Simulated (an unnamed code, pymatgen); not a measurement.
**What does TiSiW look like in a diffractometer?**

Space group Cmcm (no. 63), a = 3.3056 Å, b = 12.3971 Å, c = 4.2833 Å.

```csv
site,atom,x,y,z
4c,W,0,0.9348,3/4
4c,Ti,1/2,0.7627,3/4
4c,Si,0,0.5977,3/4
```

The structure is made up (other elements in a known structure type) and was relaxed with DFT (PBEsol) in that symmetry; it need not be stable.

Q: Which lines appear with neutrons of λ = 2.52 Å between 5° and 90°, and how strong are they (lines of intensity 2 or more; no thermal factor)?

| 2θ (°) | d (Å) | I | hkl |
| --- | --- | --- | --- |
| 23.457 | 6.1985 | 100.0 | 020 |
| 47.976 | 3.0993 | 18.9 | 040 |
| 58.434 | 2.5813 | 2.2 | 130 |
| 58.956 | 2.5605 | 70.3 | 111 |
| 60.240 | 2.5109 | 6.2 | 041 |
| 69.488 | 2.2109 | 25.3 | 131 |
| 72.077 | 2.1417 | 6.8 | 002 |
| 75.153 | 2.0662 | 3.8 | 060 |
| 76.991 | 2.0242 | 26.7 | 022 |
| 78.877 | 1.9835 | 4.2 | 150 |
| 85.229 | 1.8610 | 4.8 | 061 |
| 88.863 | 1.7999 | 42.6 | 151 |

The strongest lines are 020 at 23.46°, 111 at 58.96° and 151 at 88.86°. These are simulated lines (pymatgen; kinematic powder neutron diffraction, constant wavelength, bound coherent scattering lengths of natural elements, Lorentz factor 1/(sin² θ cos θ), nuclear scattering alone).

Intensity goes as |F|² × multiplicity × Lorentz factor, with F = Σ b exp(−B s²) × Σ exp 2πi(hx + ky + lz) over the elements, s = sin θ/λ (b in fm):

| hkl | s (Å⁻¹) | W: b·T × phase sum | Ti: b·T × phase sum | Si: b·T × phase sum | abs F | m | L | I |
| --- | --- | --- | --- | --- | --- | --- | --- | --- |
| 020 | 0.081 | 4.86 × (2.73) | -3.44 × (-3.95) | 4.15 × (1.34) | 32.4 | 2 | 24.7 | 100.0 |
| 022 | 0.247 | 4.86 × (-2.73) | -3.44 × (3.95) | 4.15 × (-1.34) | 32.4 | 4 | 3.3 | 26.7 |
| 150 | 0.252 | 4.86 × (-1.84) | -3.44 × (-1.56) | 4.15 × (3.99) | 13.0 | 4 | 3.2 | 4.2 |

For 020, |F| is 65 % of what all atoms in phase would give; for 150 it is 26 %.

Measured cost of the runs behind these results (TiSiW), all on 4 threads of Intel Xeon Platinum 8259CL at 2.50GHz (Skylake/Cascade Lake), shared host:

| program | run | level | atoms | k-mesh | cutoff | wall time |
| --- | --- | --- | --- | --- | --- | --- |
| pymatgen | neutron powder pattern | – | – | – | – | 2.1 s |
| unnamed code | cell relaxation | PBEsol | 6 | 7×7×7 | 420 eV | 78 s |

[Logs are printed without paths, hosts, clocks, repeated set-up lines and the standing remarks that a program may print on its own settings, such as how far it seeks lower states.]

[A formula made up here can match a known compound.]
